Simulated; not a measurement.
Computed results, one entry a study.

## The In2S2 bilayer (AB) under a gate

The cell holds 8 atoms: 4 S and 4 In. Its edges and angles: a = 3.878 Å, b = 3.878 Å, c = 56.227 Å, α = 90.0°, β = 90.0°, γ = 120.0°. Regions: layer 1: In2S2, 4 atoms (2 S and 2 In); layer 2: In2S2, 4 atoms (2 S and 2 In). Vacuum lies along c.

```xyz
8
Lattice="3.8776 0.0000 0.0000 -1.9388 3.3581 0.0000 0.0000 0.0000 56.2269" Properties=species:S:1:pos:R:3
S     0.0000    2.2387   21.5000
In    0.0000    0.0000   22.6917
In    0.0000    0.0000   25.4891
S     0.0000    2.2387   26.6733
S     1.9388    1.1194   29.5529
In    0.0000    2.2387   30.7378
In    0.0000    2.2387   33.5352
S     1.9388    1.1194   34.7269
```

- method: plane-wave DFT, PBE-D3(BJ), built-in PAW (and 1 further level or step)
- program: unnamed code
- settings of one run: cutoff 420 eV, 42×42×1 k-mesh, Fermi-Dirac occupations, smearing width 0.02585 eV, 2 layers, stack In2S2 bilayer (AB), gates one, above, added electrons 0, PAW set soft 2, distance from the layer to a gate 5 Å
- cost: 12 runs, 66 min in all on 4 threads of Arm Neoverse V1, shared host (the runs of this entry)
- notes: The program’s warnings: xc potential rough in thin density. Spin-orbit coupling is left out, which matters for the bands of elements this heavy.
- gap with uncharged gates: 1.36 eV
- gate voltage at 10×10¹³ holes per cm²: -8.44 V
- gate voltage at 10×10¹³ electrons per cm²: +8.51 V
- total capacitance near 8×10¹³ holes per cm²: 2.08 µF/cm²

Putting 10×10¹³ holes per cm² on the layer takes -8.44 V on the gate; how far the Fermi level moves against the bands is taken for single layers without spin and with an even electron count alone. Between the first holes and the first electrons the voltage runs over 2.98 V: the drop across the plates for that charge, plus the way of the Fermi level through the region of the 1.36 eV gap. The zero of the voltage lies where the smearing puts the uncharged Fermi level.

[Logs are printed without paths, hosts, clocks, repeated set-up lines and the standing remarks that a program may print on its own settings, such as how far it seeks lower states.]

[Hosts, paths, dates, database ids (printed as entryN), source tags and the programs' standing remarks are cut or masked in the printed files.]

[Maps of the electrostatic potential energy from the program leave out the sawtooth potential of an applied field or a dipole correction, so their vacuum need not be flat; planar profiles and work functions include it.]
